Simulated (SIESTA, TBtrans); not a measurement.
**Transport through 3 layers of MgO(001) between ordered CoFe, Fe at both faces (100) leads (relaxed at zero bias, lead layers held)**

Aim: how much does the transmission of 3 layers of MgO(001) between ordered CoFe, Fe at both faces (100) leads (relaxed at zero bias, lead layers held) hang on the level of theory, and what does each level cost? The current runs along the third cell vector; the first and last atoms are layers of the leads.

Method: PBE, numerical atomic orbitals (DZP), PseudoDojo norm-conserving files converted to PSML; other levels are named step by step, in the first sound run; inputs show where later runs differ, in SIESTA 5.4.2 and TBtrans 5.4.2.

### Step 1. The structure

The cell holds 23 atoms: 8 Co, 9 Fe, 3 O and 3 Mg. Its edges and angles: a = 2.857 Å, b = 2.857 Å, c = 31.516 Å, α = 90.0°, β = 90.0°, γ = 90.0°. Regions: left electrode layer, 6 atoms (3 Co and 3 Fe); scattering region, 11 atoms (2 Co, 3 Fe, 3 O and 3 Mg); right electrode layer, 6 atoms (3 Co and 3 Fe). The structure's axis is c.

### Step 2. Relaxing the channel

The cell was put together by a script, and a conductance hangs on how the channel binds, so the channel relaxes first, in a cell of fixed length. The input lists the atoms that are held; the electrode layers are among them, since they must match the electrode run.

File RELAX.fdf:

```
SystemLabel RELAX
NumberOfAtoms 23
NumberOfSpecies 4
%block ChemicalSpeciesLabel
  1 27 Co
  2 26 Fe
  3 8 O
  4 12 Mg
%endblock ChemicalSpeciesLabel
LatticeConstant 1.0 Ang
%block LatticeVectors
  2.857000 0.000000 0.000000
  0.000000 2.857000 0.000000
  0.000000 0.000000 31.516000
%endblock LatticeVectors
AtomicCoordinatesFormat Ang
%block AtomicCoordinatesAndAtomicSpecies
  0.000000 0.000000 0.714250 1
  1.428500 1.428500 2.142750 2
  0.000000 0.000000 3.571250 1
  1.428500 1.428500 4.999750 2
  0.000000 0.000000 6.428250 1
  1.428500 1.428500 7.856750 2
  0.000000 0.000000 9.285250 1
  1.428500 1.428500 10.713750 2
  1.428500 1.428500 12.863750 3
  0.000000 0.000000 12.863750 4
  0.000000 0.000000 15.043750 3
  1.428500 1.428500 15.043750 4
  1.428500 1.428500 17.223750 3
  0.000000 0.000000 17.223750 4
  1.428500 1.428500 19.373750 2
  0.000000 0.000000 20.802250 1
  1.428500 1.428500 22.230750 2
  0.000000 0.000000 23.659250 1
  1.428500 1.428500 25.087750 2
  0.000000 0.000000 26.516250 1
  1.428500 1.428500 27.944750 2
  0.000000 0.000000 29.373250 1
  1.428500 1.428500 30.801750 2
%endblock AtomicCoordinatesAndAtomicSpecies
%block DM.InitSpin
  1 1.80
  2 2.60
  3 1.80
  4 2.60
  5 1.80
  6 2.60
  7 1.80
  8 2.60
  15 2.60
  16 1.80
  17 2.60
  18 1.80
  19 2.60
  20 1.80
  21 2.60
  22 1.80
  23 2.60
%endblock DM.InitSpin
XC.Functional GGA
XC.Authors PBE
PAO.BasisSize DZP
PAO.EnergyShift 0.01 Ry
PAO.SplitNorm 0.15
Mesh.Cutoff 200 Ry
ElectronicTemperature 1200 K
Spin polarized
MaxSCFIterations 100
SCF.MustConverge false
SCF.DM.Tolerance 0.001
SCF.H.Tolerance 0.01 eV
SCF.Mixer.Method Pulay
SCF.Mixer.Weight 0.1
SCF.Mixer.History 8
WriteMullikenPop 1
%block kgrid.MonkhorstPack
  4 0 0 0.0
  0 4 0 0.0
  0 0 1 0.0
%endblock kgrid.MonkhorstPack
Diag.ParallelOverK true
MD.TypeOfRun Broyden
MD.Steps 14
MD.MaxForceTol 0.1 eV/Ang
MD.MaxDispl 0.15 Ang
Geometry.Must.Converge false
WriteForces true
WriteMDXmol true
%block Geometry.Constraints
  atom [1 -- 6]
  atom [18 -- 23]
%endblock Geometry.Constraints
```

Launch:

```sh
OMP_NUM_THREADS=1 mpirun -n 4 siesta RELAX.fdf > relax.out
```

Output:

```text
[set-up: chosen lines alone; mixer, timer, moment and ruler lines and repeats of a warning are left out throughout]
                           *  WELCOME TO SIESTA  *
reinit: Reading from file RELAX.fdf
reinit: System Label: RELAX
Semicore shell(s) with  8 electrons included in the valence for Co
Semicore shell(s) with  8 electrons included in the valence for Fe
Semicore shell(s) with  8 electrons included in the valence for Mg
%block PAO.Basis                 # Define Basis set
# WARNING: This information might be incomplete!
Co                    5                    # Species label, number of l-shells
 n=3   0   1                         # n, l, Nzeta
   2.290
   1.000
 n=4   0   2                         # n, l, Nzeta
   6.393      4.640
   1.000      1.000
 n=3   1   1                         # n, l, Nzeta
   2.537
   1.000
 n=4   1   1                         # n, l, Nzeta
   6.393
   1.000
 n=3   2   2                         # n, l, Nzeta
   3.921      2.439
   1.000      1.000
Fe                    5                    # Species label, number of l-shells
 n=3   0   1                         # n, l, Nzeta
   2.379
   1.000
 n=4   0   2                         # n, l, Nzeta
   6.575      4.796
   1.000      1.000
 n=3   1   1                         # n, l, Nzeta
   2.635
   1.000
 n=4   1   1                         # n, l, Nzeta
   6.575
   1.000
 n=3   2   2                         # n, l, Nzeta
   4.098      2.575
   1.000      1.000
O                     2                    # Species label, number of l-shells
 n=2   0   2                         # n, l, Nzeta
   3.532      2.299
   1.000      1.000
 n=2   1   2 P   1                   # n, l, Nzeta, Polarization, NzetaPol
   4.300      2.782
   1.000      1.000
Mg                    4                    # Species label, number of l-shells
 n=2   0   1                         # n, l, Nzeta
   2.332
   1.000
 n=3   0   2                         # n, l, Nzeta
   7.124      5.248
   1.000      1.000
 n=2   1   1                         # n, l, Nzeta
   2.593
   1.000
 n=3   1   1                         # n, l, Nzeta
   7.124
   1.000
%endblock PAO.Basis
siesta: System type = bulk
initatomlists: Number of atoms, orbitals, and projectors:     23   389   369
redata: Spin configuration                          = collinear
redata: Mesh Cutoff                                 =   200.0000 Ry
redata: Max. number of SCF Iter                     =      100
Total number of electrons:   328.000000
siesta: k-grid: Number of k-points = 11
  [ 1 -- 6 ]
  [ 18 -- 23 ]
                        Begin Broyden opt. move =      0
Attempting to read DM from file... Failed...
InitMesh: MESH = 30 x 30 x 270 = 243000
InitMesh: Mesh cutoff (required, used) =   200.000   202.846 Ry
[...]
iscf     Eharris(eV)        E_KS(eV)     FreeEng(eV)     dDmax    Ef(eV) dHmax(eV)
   scf:    1   -69809.316202   -70081.427873   -70082.019172  0.626659 -1.787944 65.069355
   scf:    2     2014.403381   -46700.197210   -46700.797408  1.093345 -3.362009**********
   scf:    3   -61485.938542   -69473.185547   -69474.107008  1.035614 -2.820640249.021320
   scf:    4   -69948.661730   -69998.704437   -69999.323142  0.360142 -2.765151 83.570930
   scf:    5   -70219.444490   -70164.035242   -70164.526589  0.232975 -3.133102 29.529816
   scf:    6   -70008.158714   -70130.340261   -70130.855697  0.254192 -3.449581 69.582169
   scf:    7   -70163.114455   -70179.740472   -70180.244498  0.162047 -3.555995 27.632691
   scf:    8   -70187.211408   -70186.381957   -70186.902164  0.078112 -3.787553 25.971410
   scf:    9   -70183.550801   -70187.939456   -70188.463540  0.086553 -3.822921 24.247758
   scf:   10   -70191.421377   -70190.772266   -70191.311202  0.041113 -3.885480 16.639458
   scf:   11   -70195.552054   -70193.961424   -70194.488839  0.034254 -3.875085 10.003249
   scf:   12   -70193.968735   -70194.510412   -70195.015171  0.046659 -3.834295  7.063416
[... 141 or more further cycles, with the geometry moves between them ...]
   scf:    9   -70195.497133   -70195.481088   -70195.890944  0.001532 -3.939355  2.789893
   scf:   10   -70195.563019   -70195.531307   -70195.942078  0.005892 -3.923096  1.320175
   scf:   11   -70195.544947   -70195.544536   -70195.955958  0.005277 -3.907609  0.086005
   scf:   12   -70195.544175   -70195.544448   -70195.955915  0.000607 -3.907338  0.123340
   scf:   13   -70195.544608   -70195.544561   -70195.956005  0.000156 -3.907390  0.073512
   scf:   14   -70195.544685   -70195.544666   -70195.956073  0.000466 -3.907263  0.039525
   scf:   15   -70195.544792   -70195.544744   -70195.956072  0.000238 -3.906608  0.062774
   scf:   16   -70195.544813   -70195.544780   -70195.956081  0.000062 -3.906487  0.057700
   scf:   17   -70195.544817   -70195.544803   -70195.956097  0.000088 -3.906521  0.038287
   scf:   18   -70195.544794   -70195.544817   -70195.956083  0.000228 -3.906317  0.063500
   scf:   19   -70195.544848   -70195.544843   -70195.956109  0.000143 -3.906444  0.032549
   scf:   20   -70195.544927   -70195.544893   -70195.956123  0.000219 -3.906428  0.008486
SCF Convergence by DM+H criterion
max |DM_out - DM_in|         :     0.0002190499
max |H_out - H_in|      (eV) :     0.0084860639
SCF cycle converged after 20 iterations
[...]
siesta: E_KS(eV) =           -70195.5449
[...]
Max    0.090695    constrained
[...]
outcoor: Relaxed atomic coordinates (Ang):
[...]
siesta: Final energy (eV):
siesta:  Band Struct. =  -11926.885925
siesta:       Kinetic =   32592.220483
siesta:       Hartree =   39311.001881
siesta:         Edftu =       0.000000
siesta:       Eso     =       0.000000
siesta:    Ext. field =       0.000000
siesta:         Exch. =  -10888.266108
siesta:         Corr. =    -572.510872
siesta:     Bulk bias =       0.000000
siesta:   Exch.-corr. =  -11460.776980
siesta:  Ion-electron = -112951.919775
siesta:       Ion-ion =  -17686.070501
siesta:       Ekinion =       0.000000
siesta: D3 dispersion =       0.000000
siesta:         Total =  -70195.544893
siesta:         Fermi =      -3.906428
siesta: Atomic forces (eV/Ang):
siesta:      1   -0.000000   -0.000000    0.017100
siesta:      2   -0.000000   -0.000000    0.004982
siesta:      3   -0.000000   -0.000000    0.007936
siesta:      4   -0.000000   -0.000000   -0.007822
siesta:      5    0.000000    0.000000    0.016327
siesta:      6    0.000000    0.000001   -0.209123
siesta:      7    0.000000   -0.000000   -0.031172
siesta:      8   -0.000000   -0.000000   -0.028188
siesta:      9    0.000000    0.000001    0.015972
siesta:     10   -0.000000   -0.000001    0.025844
siesta:     11    0.000001   -0.000000    0.033168
siesta:     12   -0.000000   -0.000001   -0.026665
siesta:     13   -0.000001   -0.000000    0.017515
siesta:     14    0.000000   -0.000001    0.000945
siesta:     15    0.000000    0.000001    0.090329
siesta:     16   -0.000001    0.000001    0.090695
siesta:     17   -0.000000    0.000001    0.014419
siesta:     18   -0.000000    0.000000    0.077189
siesta:     19    0.000000    0.000000    0.009846
siesta:     20   -0.000000   -0.000000   -0.009075
siesta:     21    0.000000    0.000000    0.020859
siesta:     22    0.000000    0.000000   -0.000029
siesta:     23    0.000000    0.000000   -0.017975
siesta: ----------------------------------------
siesta:    Tot   -0.000000    0.000001    0.113076
[...]
WARNING: BASIS_ENTHALPY and BASIS_HARRIS_ENTHALPY files are deprecated. They will be removed in future releases.
[...]
Mulliken Atomic Populations:
Atom #   charge [q] valence [e]      Sz [e]  Species
     1    -0.011037   17.011037    1.775189  Co
     2     0.011143   15.988857    2.980525  Fe
     3    -0.012391   17.012391    1.780663  Co
     4     0.013098   15.986902    2.988188  Fe
     5    -0.014751   17.014751    1.782350  Co
     6     0.022822   15.977178    2.977751  Fe
     7    -0.064034   17.064034    1.786789  Co
     8     0.108343   15.891657    3.044234  Fe
     9    -0.914386    6.914386    0.032281  O
    10     0.867618    9.132382   -0.055837  Mg
    11    -1.005431    7.005431    0.003818  O
    12     0.990683    9.009317    0.008865  Mg
    13    -0.917227    6.917227    0.032288  O
    14     0.862358    9.137642   -0.055921  Mg
    15     0.105034   15.894966    3.037786  Fe
    16    -0.062328   17.062328    1.786282  Co
    17     0.023696   15.976304    2.977650  Fe
    18    -0.016725   17.016725    1.784449  Co
    19     0.014072   15.985928    2.988687  Fe
    20    -0.011902   17.011902    1.781597  Co
    21     0.011234   15.988766    2.980680  Fe
    22    -0.011208   17.011208    1.775196  Co
    23     0.011319   15.988681    2.977663  Fe
-------------------------------------------
 Total     0.000000               41.171172
[...]
Job completed
Job completed
```

The job ended after 5.8 min (4 MPI ranks of Arm Neoverse V2, shared host; peak memory 1.1 GiB).

Relaxation path:

| step | energy less that of the first step (eV) |
| --- | --- |
| 1 | 0.0000 |
| 2 | -0.0613 |
| 3 | -0.1026 |
| 4 | -0.1175 |
| 5 | -0.1205 |
| 6 | -0.1232 |

The atoms that moved most (Å):

| atom | dx | dy | dz | length |
| --- | --- | --- | --- | --- |
| Fe15 | 0.000 | 0.000 | 0.094 | 0.094 |
| Fe8 | 0.000 | 0.000 | -0.082 | 0.082 |
| Mg14 | 0.000 | 0.000 | 0.055 | 0.055 |
| Mg10 | 0.000 | 0.000 | -0.032 | 0.032 |
| Fe17 | 0.000 | 0.000 | 0.017 | 0.017 |
| Mg12 | 0.000 | 0.000 | 0.012 | 0.012 |
| O9 | 0.000 | 0.000 | 0.007 | 0.007 |
| Co7 | 0.000 | 0.000 | 0.007 | 0.007 |

The relaxed structure:

```cif
data_structure
_symmetry_space_group_name_H-M 'P 1'
_symmetry_Int_Tables_number 1
_cell_length_a 2.8570
_cell_length_b 2.8570
_cell_length_c 31.5160
_cell_angle_alpha 90.000
_cell_angle_beta 90.000
_cell_angle_gamma 90.000
_cell_volume 257.25
loop_
_atom_site_label
_atom_site_type_symbol
_atom_site_fract_x
_atom_site_fract_y
_atom_site_fract_z
_atom_site_occupancy
Co1 Co 0.00000 0.00000 0.02266 1
Fe2 Fe 0.50000 0.50000 0.06799 1
Co3 Co 0.00000 0.00000 0.11332 1
Fe4 Fe 0.50000 0.50000 0.15864 1
Co5 Co 0.00000 0.00000 0.20397 1
Fe6 Fe 0.50000 0.50000 0.24929 1
Co7 Co 0.00000 0.00000 0.29483 1
Fe8 Fe 0.50000 0.50000 0.33735 1
O9 O 0.50000 0.50000 0.40840 1
Mg10 Mg 0.00000 0.00000 0.40714 1
O11 O 0.00000 0.00000 0.47737 1
Mg12 Mg 0.50000 0.50000 0.47772 1
O13 O 0.50000 0.50000 0.54651 1
Mg14 Mg 0.00000 0.00000 0.54825 1
Fe15 Fe 0.50000 0.50000 0.61770 1
Co16 Co 0.00000 0.00000 0.65991 1
Fe17 Fe 0.50000 0.50000 0.70593 1
Co18 Co 0.00000 0.00000 0.75071 1
Fe19 Fe 0.50000 0.50000 0.79603 1
Co20 Co 0.00000 0.00000 0.84136 1
Fe21 Fe 0.50000 0.50000 0.88668 1
Co22 Co 0.00000 0.00000 0.93201 1
Fe23 Fe 0.50000 0.50000 0.97734 1
```

This step gave:

* free energy: -70195.9561 eV
* Fermi energy: -3.906 eV
* orbitals: 389
* largest force component on a free atom: 0.09069 eV/Å
* geometry steps: 7

Mulliken moment by atom:

| atom | Mulliken moment (μB) |
| --- | --- |
| Co1 | 1.77 |
| Fe2 | 2.98 |
| Co3 | 1.78 |
| Fe4 | 2.99 |
| Co5 | 1.78 |
| Fe6 | 2.98 |
| Co7 | 1.79 |
| Fe8 | 3.04 |
| O9 | 0.03 |
| Mg10 | -0.06 |
| O11 | 0.00 |
| Mg12 | 0.01 |
| O13 | 0.03 |
| Mg14 | -0.06 |
| Fe15 | 3.04 |
| Co16 | 1.79 |
| Fe17 | 2.98 |
| Co18 | 1.78 |
| Fe19 | 2.99 |
| Co20 | 1.78 |
| Fe21 | 2.98 |
| Co22 | 1.77 |
| Fe23 | 2.98 |

The path lists 6 of the run's 7 geometries; the energy of the last one is missing from the table. From the first geometry to the last the energy changes by -0.126 eV.

(Part 1 of 4 ends here.)

[Logs are printed without paths, hosts, clocks, repeated set-up lines and the standing remarks that a program may print on its own settings, such as how far it seeks lower states.]

[Hosts, paths, dates, database ids (printed as entryN), source tags and the programs' standing remarks are cut or masked in the printed files.]

[The hand estimate by Mott's formula is printed only where it lies within 25 % of the full integral.]
